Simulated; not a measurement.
# Lu chain started as a dimerised line: period, moment and channels by functional

Aim: how far do the period, the moment and the conductance of the Lu chain started as a dimerised line depend on the functional, the datasets and spin-orbit coupling, and at what cost?

Program: an electronic-structure code. Level of theory: DFT PBE, plane waves, PAW; relaxation of a chain's period, in the first sound run; inputs show where later runs differ. Results are calculated unless marked as measured.

## Step 1: The structure

The cell holds 2 atoms: 2 Lu. Its edges and angles: a = 7.500 Å, b = 7.500 Å, c = 7.106 Å, α = 90.0°, β = 90.0°, γ = 90.0°. Vacuum lies along a and b. The structure's axis is c.

## Step 2: The relaxed wire, level PBE, cutoff 420 eV

Band widths follow the bond lengths, so the chain is relaxed first. The atoms and the third cell vector are free; the box across stays fixed as vacuum. Moments are seeded so that a magnetic state can form if it lies lower. A Fermi-Dirac smearing is set since the result may be a metal. The pressure printed is a third of the stress's trace over the whole box, vacuum included; only the stress along the axis is relaxed.

input.yaml

```yaml
crystal:
  lattice:
    - [7.5, 0.0, 0.0]
    - [0.0, 7.5, 0.0]
    - [0.0, 0.0, 7.106]
  atoms:
    - { symbol: Lu, position: [0.5, 0.5, 0.0], spin: 0.5 }
    - { symbol: Lu, position: [0.5, 0.5, 0.45], spin: 0.5 }
magnetization:
  spin_polarized: true
kpoints:
  mp_grid: { grid: [1, 1, 12] }
scf:
  occupations: { method: fermi_dirac, width: 0.05 }
hamiltonian:
  xc: pbe
relax:
  cell: { fix: [a, b, alpha, beta, gamma] }
  max_steps: 60
```

Run with:

```sh
$ dft run input.yaml --threads 4 --pin off --max-ram 8192MiB --backend cpu --events-out ev --progress --plain --runs-dir out
```

Numbers of over 12 decimals in the logs are rounded to 6 here.

The program printed:

```text
Engine: dft, aarch64-unknown-linux-gnu
Pseudopotentials: kind: paw
Pseudopotential: Lu, paw, valence charge 25, recommended cutoff 420 eV (normal), Lu.paw
Functional definition: PBE
  parameter kappa = 0.804
  parameter beta = 0.066725
  exchange = pbe_x(kappa = kappa, mu = beta*pi^2/3)
  correlation = pbe_c(beta = beta)
Crystal: 2 atoms, lattice volume = 399.712 Å³
Basis set: ecut = 420 eV, 7839 PW (Γ), exchange–correlation on 108×108×96 points (8 copies of the dense FFT grid, shifted against one another)
Bands: 31, of which v1, the nominal top of the filled ones, is band 25 counted from 1 (24 counted from 0)
Symmetry: 16 space group operations
Space group: P4/mmm (ITA 123), of the structure as read, at distance tolerance 7.4e-5 Å
Magnetic group: BNS 123.339 (UNI 999), of the structure as read, at distance tolerance 7.4e-5 Å
k-points: 7 of 12
Non-local potential: Lu, projectors of the file, l = 0: 3, l = 1: 2, l = 2: 2, l = 3: 3
PAW form: soft (Blöchl's): semilocal exchange-correlation on the pseudo side does not see the compensation charge
PAW one-centre angular grid: Lu, 590 points (default); XC on 64 Gauss nodes
Initial density: superposition of atomic densities (neutral atoms: chi_scale 0, normalization atom)
Starting moments: Σ|m| = 1 μB on 2 of 2 sites
Initial wavefunctions: pseudopotential atomic-orbital guess
Functional: x = pbe(κ = 0.804, μ = 0.219515), c = pbe(β = 0.066725)
iter 1 solved again at ethr=2.28e-3 eV; its pass at ethr=3.10e-3 eV (dr2=1.14e0 eV) is discarded
SCF iter   1: F=—  HF=-29458.708181 eV  |F-HF|=—  |Δ(HF+E_count)|=         —  Δρ=7.88e-3 (↑7.88e-3 ↓4.32e-3)  dr2=1.18e0  dr2_m=3.79e-2  M=1.548 μB ∫|m|=1.548 μB  β_m=0.30  ethr=2.28e-3  ⟨swp⟩=1.0  Hψ=2513  notcnv=0
Mixer restart at iter 1: flushing history
preconditioner: auto → LDOS  [metal: Δε(μ)=0.035 eV  Ē_g=6.534 eV  σ=0.050 eV  W_gap=0.17  n_scr=48 (ndim 8)  ℏωp=10.8 eV  f_vac=0.623  D(μ)=12.59/eV (n_scr^D=84)]
spin=Collinear: LDOS preconditioning applied to the charge; magnetization (m = ρ↑ − ρ↓) channel mixes plain (no charge-response kernel on spin).
SCF iter   2: F=—  HF=-29458.645464 eV  |F-HF|=—  |Δ(HF+E_count)|=   6.27e-2  Δρ=6.54e-3 (↑6.54e-3 ↓3.03e-3)  dr2=5.97e-1  dr2_m=4.10e-2  M=1.848 μB ∫|m|=1.848 μB  β_m=0.62  ethr=2.28e-3  ⟨swp⟩=3.2  Hψ=539  notcnv=1
SCF iter   3: F=—  HF=-29458.744388 eV  |F-HF|=—  |Δ(HF+E_count)|=   9.89e-2  Δρ=2.40e-3 (↑2.40e-3 ↓1.09e-3)  dr2=1.34e-1  dr2_m=3.12e-3  M=2.173 μB ∫|m|=2.178 μB  β_m=0.67  ethr=1.19e-3  ⟨swp⟩=3.6  Hψ=668  notcnv=0  defer=2
SCF iter   4: F=—  HF=-29458.734297 eV  |F-HF|=—  |Δ(HF+E_count)|=         —  Δρ=1.30e-3 (↑7.82e-4 ↓1.30e-3)  dr2=1.56e-2  dr2_m=1.87e-3  M=2.114 μB ∫|m|=2.168 μB  β_m=0.67  ethr=2.69e-4  ⟨swp⟩=4.4  Hψ=853  notcnv=0
Mixer restart at iter 4: flushing history
SCF iter   5: F=—  HF=-29458.740954 eV  |F-HF|=—  |Δ(HF+E_count)|=   6.66e-3  Δρ=5.51e-4 (↑4.74e-4 ↓5.51e-4)  dr2=4.75e-3  dr2_m=3.94e-4  M=2.091 μB ∫|m|=2.158 μB  β_m=0.81  ethr=3.11e-5  ⟨swp⟩=3.5  Hψ=930  notcnv=0
SCF iter   6: F=—  HF=-29458.743581 eV  |F-HF|=—  |Δ(HF+E_count)|=   2.63e-3  Δρ=3.68e-4 (↑3.08e-4 ↓3.68e-4)  dr2=2.10e-3  dr2_m=1.02e-4  M=2.068 μB ∫|m|=2.147 μB  β_m=0.74  ethr=9.50e-6  ⟨swp⟩=3.1  Hψ=897  notcnv=0
SCF iter   7: F=—  HF=-29458.744011 eV  |F-HF|=—  |Δ(HF+E_count)|=   4.30e-4  Δρ=8.44e-5 (↑8.44e-5 ↓6.30e-5)  dr2=5.08e-5  dr2_m=1.02e-5  M=2.060 μB ∫|m|=2.147 μB  β_m=0.87  ethr=4.19e-6  ⟨swp⟩=2.3  Hψ=836  notcnv=0
SCF iter   8: F=—  HF=-29458.744194 eV  |F-HF|=—  |Δ(HF+E_count)|=   1.83e-4  Δρ=5.47e-5 (↑5.47e-5 ↓5.41e-5)  dr2=2.87e-5  dr2_m=1.52e-6  M=2.056 μB ∫|m|=2.148 μB  β_m=0.87  ethr=1.02e-7  ⟨swp⟩=2.9  Hψ=1021  notcnv=0
SCF iter   9: F=—  HF=-29458.744159 eV  |F-HF|=—  |Δ(HF+E_count)|=   3.42e-5  Δρ=1.70e-5 (↑1.66e-5 ↓1.70e-5)  dr2=2.66e-6  dr2_m=6.71e-7  M=2.056 μB ∫|m|=2.148 μB  β_m=0.86  ethr=5.73e-8  ⟨swp⟩=2.9  Hψ=907  notcnv=0
SCF iter  10: F=—  HF=-29458.744165 eV  |F-HF|=—  |Δ(HF+E_count)|=   5.36e-6  Δρ=7.64e-6 (↑5.92e-6 ↓7.64e-6)  dr2=2.14e-7  dr2_m=1.54e-7  M=2.055 μB ∫|m|=2.149 μB  β_m=0.93  ethr=5.32e-9  ⟨swp⟩=2.0  Hψ=788  notcnv=0
SCF iter  11: F=—  HF=-29458.744167 eV  |F-HF|=—  |Δ(HF+E_count)|=   1.85e-6  Δρ=2.40e-6 (↑1.96e-6 ↓2.40e-6)  dr2=1.76e-8  dr2_m=1.58e-8  M=2.055 μB ∫|m|=2.150 μB  β_m=0.96  ethr=4.27e-10  ⟨swp⟩=3.0  Hψ=833  notcnv=0
SCF iter  12: F=—  HF=-29458.744167 eV  |F-HF|=—  |Δ(HF+E_count)|=   1.83e-7  Δρ=7.06e-7 (↑7.06e-7 ↓5.72e-7)  dr2=2.41e-9  dr2_m=1.02e-9  M=2.054 μB ∫|m|=2.150 μB  β_m=0.94  ethr=3.52e-11  ⟨swp⟩=3.0  Hψ=965  notcnv=0
SCF iter  13: F=-29458.744167 eV  HF=-29458.744167 eV  |F-HF|=4.44e-10  |Δ(HF+E_count)|=   1.02e-8  Δρ=1.78e-7 (↑1.58e-7 ↓1.78e-7)  dr2=1.25e-10  dr2_m=8.39e-11  M=2.054 μB ∫|m|=2.150 μB  ethr=4.82e-12  ⟨swp⟩=2.6  Hψ=1709  notcnv=0
SCF 1 converged in 13 iterations: F = -29458.744167 eV  dr2 = 1.25e-10
  greatest PAW one-centre occupation: 0.998 electrons in one spin orbital (limit 2), on the Lu atom at site 1 (counted from 0), in its partial waves of l = 0
relax step   1: F+E_penalty+E_count = -29458.74416673 eV  Δ(F+E_penalty+E_count) = +0.000e0 eV  max|allowed force component| = 2.129e-1 eV/Å  Δτ_max = 0.0000 Å  P = -0.389 GPa  Ω = 399.712 Å³  fix = [a, b, alpha, beta, gamma]  reactions: a -0.311, b -0.311 GPa  (13 SCF iters, dr2 threshold 1.00e-7 eV, accepted)
Crystal: 2 atoms, lattice volume = 396.191 Å³
Basis set: ecut = 420 eV, 7775 PW (Γ), exchange–correlation on 108×108×96 points (8 copies of the dense FFT grid, shifted against one another)
Initial density: handed on by an earlier stage of this run
Starting moments: Σ|m| = 1 μB on 2 of 2 sites; this step starts from the density that it was given
Initial wavefunctions: those handed on with the density
iter 1 solved again at ethr=4.61e-6 eV; its pass at ethr=3.10e-3 eV (dr2=2.31e-3 eV) is discarded
SCF iter   1: F=—  HF=-29458.757274 eV  |F-HF|=—  |Δ(HF+E_count)|=         —  Δρ=5.51e-4 (↑5.51e-4 ↓3.49e-4)  dr2=2.65e-3  dr2_m=5.19e-4  M=2.109 μB ∫|m|=2.183 μB  β_m=0.65  ethr=4.61e-6  ⟨swp⟩=3.1  Hψ=2832  notcnv=0
preconditioner: auto → LDOS  [metal: Δε(μ)=0.048 eV  Ē_g=6.611 eV  σ=0.050 eV  W_gap=0.23  n_scr=32 (ndim 8)  ℏωp=10.9 eV  f_vac=0.633  D(μ)=3.04/eV (n_scr^D=6)]
spin=Collinear: LDOS preconditioning applied to the charge; magnetization (m = ρ↑ − ρ↓) channel mixes plain (no charge-response kernel on spin).
SCF iter   2: F=—  HF=-29458.758289 eV  |F-HF|=—  |Δ(HF+E_count)|=   1.02e-3  Δρ=2.68e-4 (↑2.68e-4 ↓1.48e-4)  dr2=4.38e-4  dr2_m=1.04e-4  M=2.123 μB ∫|m|=2.191 μB  β_m=0.62  ethr=4.61e-6  ⟨swp⟩=2.9  Hψ=796  notcnv=0
[...]
SCF iter  10: F=-29458.812456 eV  HF=-29458.812456 eV  |F-HF|=8.88e-10  |Δ(HF+E_count)|=   1.70e-8  Δρ=2.85e-7 (↑2.85e-7 ↓2.39e-7)  dr2=3.40e-10  dr2_m=1.98e-10  M=2.511 μB ∫|m|=2.511 μB  ethr=1.51e-11  ⟨swp⟩=2.7  Hψ=1940  notcnv=0
SCF 3 converged in 10 iterations: F = -29458.812456 eV  dr2 = 3.40e-10
relax step   3: F+E_penalty+E_count = -29458.81245604 eV  Δ(F+E_penalty+E_count) = -5.390e-2 eV  max|allowed force component| = 1.067e-1 eV/Å  Δτ_max = 0.0082 Å  P = -0.284 GPa  Ω = 376.642 Å³  energy of the carried Pulay correction = +1.091e-3 eV  fix = [a, b, alpha, beta, gamma]  reactions: a -0.334, b -0.334 GPa  (10 SCF iters, dr2 threshold 2.00e-7 eV, accepted)
[...]
relax step   4: F+E_penalty+E_count = -29458.81500910 eV  Δ(F+E_penalty+E_count) = -2.553e-3 eV  max|allowed force component| = 5.147e-2 eV/Å  Δτ_max = 0.0773 Å  P = -0.147 GPa  Ω = 357.038 Å³  energy of the carried Pulay correction = +2.070e-3 eV  fix = [a, b, alpha, beta, gamma]  reactions: a -0.366, b -0.366 GPa  (10 SCF iters, dr2 threshold 2.00e-7 eV, accepted)
[...]
relax step   5: F+E_penalty+E_count = -29458.82311140 eV  Δ(F+E_penalty+E_count) = -8.102e-3 eV  max|allowed force component| = 3.056e-2 eV/Å  Δτ_max = 0.0331 Å  P = -0.256 GPa  Ω = 368.169 Å³  energy of the carried Pulay correction = +1.508e-3 eV  fix = [a, b, alpha, beta, gamma]  reactions: a -0.345, b -0.345 GPa  (9 SCF iters, dr2 threshold 2.00e-7 eV, accepted)
[...]
relax step   6: F+E_penalty+E_count = -29458.82353789 eV  Δ(F+E_penalty+E_count) = -4.265e-4 eV  max|allowed force component| = 2.973e-2 eV/Å  Δτ_max = 0.0064 Å  P = -0.228 GPa  Ω = 366.564 Å³  energy of the carried Pulay correction = +1.588e-3 eV  fix = [a, b, alpha, beta, gamma]  reactions: a -0.348, b -0.348 GPa  (8 SCF iters, dr2 threshold 5.84e-8 eV, accepted)
[...]
relax step   7: F+E_penalty+E_count = -29458.82369163 eV  Δ(F+E_penalty+E_count) = -1.537e-4 eV  max|allowed force component| = 3.728e-3 eV/Å  Δτ_max = 0.0062 Å  P = -0.234 GPa  Ω = 366.333 Å³  energy of the carried Pulay correction = +1.600e-3 eV  fix = [a, b, alpha, beta, gamma]  reactions: a -0.348, b -0.348 GPa  (8 SCF iters, dr2 threshold 5.52e-8 eV, accepted)
Basis set: ecut = 420 eV, 7133 PW (Γ), exchange–correlation on 108×108×90 points (8 copies of the dense FFT grid, shifted against one another)
Initial wavefunctions: pseudopotential atomic-orbital guess (no wavefunctions were taken with the density)
iter 1 solved again at ethr=3.77e-7 eV; its pass at ethr=3.10e-3 eV (dr2=1.88e-4 eV) is discarded
SCF iter   1: F=—  HF=-29458.823012 eV  |F-HF|=—  |Δ(HF+E_count)|=         —  Δρ=1.84e-5 (↑1.62e-5 ↓1.84e-5)  dr2=5.90e-7  dr2_m=8.31e-8  M=2.593 μB ∫|m|=2.593 μB  β_m=0.65  ethr=3.77e-7  ⟨swp⟩=4.4  Hψ=3713  notcnv=0
preconditioner: auto → LDOS  [metal: Δε(μ)=0.051 eV  Ē_g=6.380 eV  σ=0.050 eV  W_gap=0.25  n_scr=30 (ndim 8)  ℏωp=11.3 eV  f_vac=0.635  D(μ)=2.87/eV (n_scr^D=10)]
spin=Collinear: LDOS preconditioning applied to the charge; magnetization (m = ρ↑ − ρ↓) channel mixes plain (no charge-response kernel on spin).
SCF iter   2: F=—  HF=-29458.822739 eV  |F-HF|=—  |Δ(HF+E_count)|=   2.73e-4  Δρ=1.12e-5 (↑1.12e-5 ↓1.07e-5)  dr2=9.20e-7  dr2_m=1.55e-8  M=2.593 μB ∫|m|=2.593 μB  β_m=0.35  ethr=1.18e-9  ⟨swp⟩=3.1  Hψ=1129  notcnv=0
SCF iter   3: F=—  HF=-29458.822738 eV  |F-HF|=—  |Δ(HF+E_count)|=   1.10e-6  Δρ=7.77e-6 (↑6.83e-6 ↓7.77e-6)  dr2=1.29e-7  dr2_m=1.72e-8  M=2.593 μB ∫|m|=2.593 μB  β_m=0.48  ethr=1.18e-9  ⟨swp⟩=2.8  Hψ=848  notcnv=0
SCF iter   4: F=—  HF=-29458.822739 eV  |F-HF|=—  |Δ(HF+E_count)|=   3.20e-7  Δρ=1.68e-6 (↑1.66e-6 ↓1.68e-6)  dr2=7.47e-9  dr2_m=1.26e-9  M=2.593 μB ∫|m|=2.593 μB  β_m=0.74  ethr=2.58e-10  ⟨swp⟩=2.1  Hψ=802  notcnv=0
SCF iter   5: F=—  HF=-29458.822739 eV  |F-HF|=—  |Δ(HF+E_count)|=   2.55e-8  Δρ=3.89e-7 (↑3.89e-7 ↓3.64e-7)  dr2=7.02e-10  dr2_m=1.22e-10  M=2.593 μB ∫|m|=2.593 μB  β_m=0.68  ethr=1.49e-11  ⟨swp⟩=2.1  Hψ=806  notcnv=0
SCF iter   6: F=—  HF=-29458.822739 eV  |F-HF|=—  |Δ(HF+E_count)|=  5.89e-10  Δρ=1.38e-7 (↑1.38e-7 ↓1.11e-7)  dr2=1.17e-10  dr2_m=2.92e-11  M=2.593 μB ∫|m|=2.593 μB  β_m=0.75  ethr=1.40e-12  ⟨swp⟩=2.3  Hψ=820  notcnv=0
SCF iter   7: F=—  HF=-29458.822739 eV  |F-HF|=—  |Δ(HF+E_count)|=  1.27e-10  Δρ=7.24e-8 (↑7.24e-8 ↓7.06e-8)  dr2=2.69e-11  dr2_m=9.40e-12  M=2.593 μB ∫|m|=2.593 μB  β_m=0.80  ethr=1.00e-12  ⟨swp⟩=2.0  Hψ=472  notcnv=0
SCF iter   8: F=-29458.822739 eV  HF=-29458.822739 eV  |F-HF|=3.64e-11  |Δ(HF+E_count)|=  6.18e-11  Δρ=3.08e-8 (↑2.75e-8 ↓3.08e-8)  dr2=1.07e-12  dr2_m=2.52e-12  M=2.593 μB ∫|m|=2.593 μB  ethr=1.00e-12  ⟨swp⟩=7.7  Hψ=2647  notcnv=0
SCF 8 converged in 8 iterations: F = -29458.822739 eV  dr2 = 1.07e-12
relax step   8: F+E_penalty+E_count = -29458.82273858 eV  Δ(F+E_penalty+E_count) = +9.531e-4 eV  max|allowed force component| = 3.509e-3 eV/Å  Δτ_max = 0.0000 Å  P = -0.237 GPa  Ω = 366.333 Å³  fix = [a, b, alpha, beta, gamma]  reactions: a -0.351, b -0.351 GPa  stress off target by 1.13e-2 GPa on what of the cell is left free  SCF on the basis re-selected at this cell (its energy is not comparable with the rows above)  (8 SCF iters)
basis re-selected at this cell: Δ(F+E_penalty+E_count) = +9.531e-4 eV, ΔP = -0.003 GPa vs the last step (what re-selecting the basis moved, of the pressure what is left beyond the Pulay correction that the steps carried, after the strain that the cell walked since its last selection, with what the two solves' SCF thresholds leave and, on support functions, any second-order correction that the steps lacked; it is no measure of the basis error at this ecutwfc). The dense FFT grid was sized anew with the basis: this SCF ran on 54×54×45 points, the steps before it on 54×54×48, so part of this shift can come from that change (see relax.cell in the input reference). [rest of the remark cut]
SCF converged after 8 iterations
Magnetization: 2.5928 μB (26.2964 up, 23.7036 down)
Absolute magnetization: 2.6172 μB (∫|ρ↑−ρ↓|, with the PAW one-centre terms)
Spin contamination: 0.0301 ħ² per cell (⟨S²⟩ above its minimum at these occupations)
Per-site moments (μB) at R_I (Å): [(0.557603, 1.230147), (0.557603, 1.230147)]
Free energy (F): -29458.822739 eV
Harris-Foulkes:  -29458.822739 eV  (|F-HF|=3.64e-11)
Internal energy: -29458.800101 eV  (E = F + TS)
E sigma→0 (E₀):  -29458.811420 eV
Entropy (-TS):   -0.022637 eV (-11.319 meV/atom)
Fermi energy:    0.056945 eV
--- Per-component energies (eV) ---
  E_band       = -759.467649
  E_kinetic    = 825.048304
  E_local      = -23126.173022  (includes V_loc(G=0)·N_el)
  E_nonlocal   = 1159.735520
  E_hartree    = 10092.437087
  E_xc         = -427.957525
  E_vxc        = -505.265076  (∫ρ·V_xc dr)
  E_paw        = -14750.457750  (= ΣΔE_a)
  E_vpaw       = 702.312403  (= ΣTr[D̂ρ^β])
  E_aug_tail   = 0.000070  (compensation charges beyond the density's cutoff)
  E_ewald      = -3231.432785
  E_smearing   = -0.022637  (= −TS)
  E_closure    = 0.000000  (closes the sum)
  Σ components = -29458.822739   (vs F -29458.822739, Δ=0.00e0)
--- Forces (eV/Å), atoms counted from 1 ---
  atom   1  Lu    -0.00000000     0.00000000     0.00350932
  atom   2  Lu    -0.00000000     0.00000000    -0.00350932
  max |Σ_I F_I| component: 5.68e-29 eV/Å
--- Stress (GPa, compression-positive) ---
       -0.350536       0.000000       0.000000
        0.000000      -0.350536       0.000000
        0.000000       0.000000      -0.011274
  P = ⅓ Tr σ = -0.2374 GPa (-2.374 kbar)
--- Relaxed structure (7 steps of the walk, 7 accepted, 1 SCFs on fresh bases) ---
  F+E_penalty+E_count = -29458.82273858 eV   max|allowed force component| = 3.509e-3 eV/Å   (the final SCF, on the basis selected at the relaxed cell)
  cell:  # Å, volume = 366.3328 Å³
    - [7.5, 0.0, 0.0]
    - [0.0, 7.5, 0.0]
    - [0.0, 0.0, 6.512584]
  atoms:
    - { symbol: Lu, position: [0.5, 0.5, -0.00395483] }
    - { symbol: Lu, position: [0.5, 0.5, 0.453955] }
```

Run time: 34 s. Hardware: 4 threads of Arm Neoverse V2, shared host; peak memory 0.75 GiB.

Relaxation path:

```tsv
step	energy less that of the first step (eV)	largest force component (eV/Å)	pressure (GPa)	volume (Å³)
1	0.0000	0.2129	-0.39	399.71
2	-0.0144	0.1669	-0.37	396.19
3	-0.0683	0.1067	-0.28	376.64
4	-0.0708	0.0515	-0.15	357.04
5	-0.0789	0.0306	-0.26	368.17
6	-0.0794	0.0297	-0.23	366.56
7	-0.0795	0.0037	-0.23	366.33
8*	-0.0786	0.0035	-0.24	366.33
```

Relaxation steps marked * repeat the geometry before them on a plane-wave basis chosen anew for their cell, so energy and pressure can jump there.

The run keeps the 16 symmetry operations that it works with, so distortions that break them were not tested.

```tsv
cell as run	before	after	change
c (Å)	7.106	6.513	-8.4 %
```

The atoms that moved most (Å, along periodic axes as changes of fractional coordinates times the final cell, across vacuum about the mean position):

```tsv
atom	dx	dy	dz	length
Lu1	0.000	0.000	-0.026	0.026
Lu2	0.000	0.000	0.026	0.026
```

Final coordinates:

```xyz
2
Lattice="7.5000 0.0000 0.0000 0.0000 7.5000 0.0000 0.0000 0.0000 6.5126" Properties=species:S:1:pos:R:3
Lu    3.7500    3.7500   -0.0258
Lu    3.7500    3.7500    2.9564
```

Numbers from this step:

```yaml
energy_at_zero_smearing: -29458.8114 eV
total_moment: 2.593 μB
absolute_moment: 2.617 μB
cell_length_along_the_wire: 6.513 Å
```

Site moment by atom:

```tsv
atom	site moment (μB)
Lu1	0.558
Lu2	0.558
```

The cell's length comes to 6.513 Å with an absolute moment of 2.62 μB a cell.

(Continued in part 2 of 4.)

[Logs are printed without paths, hosts, clocks, repeated set-up lines and the standing remarks that a program may print on its own settings, such as how far it seeks lower states.]

[Hosts, paths, dates, database ids (printed as entryN), source tags and the programs' standing remarks are cut or masked in the printed files.]
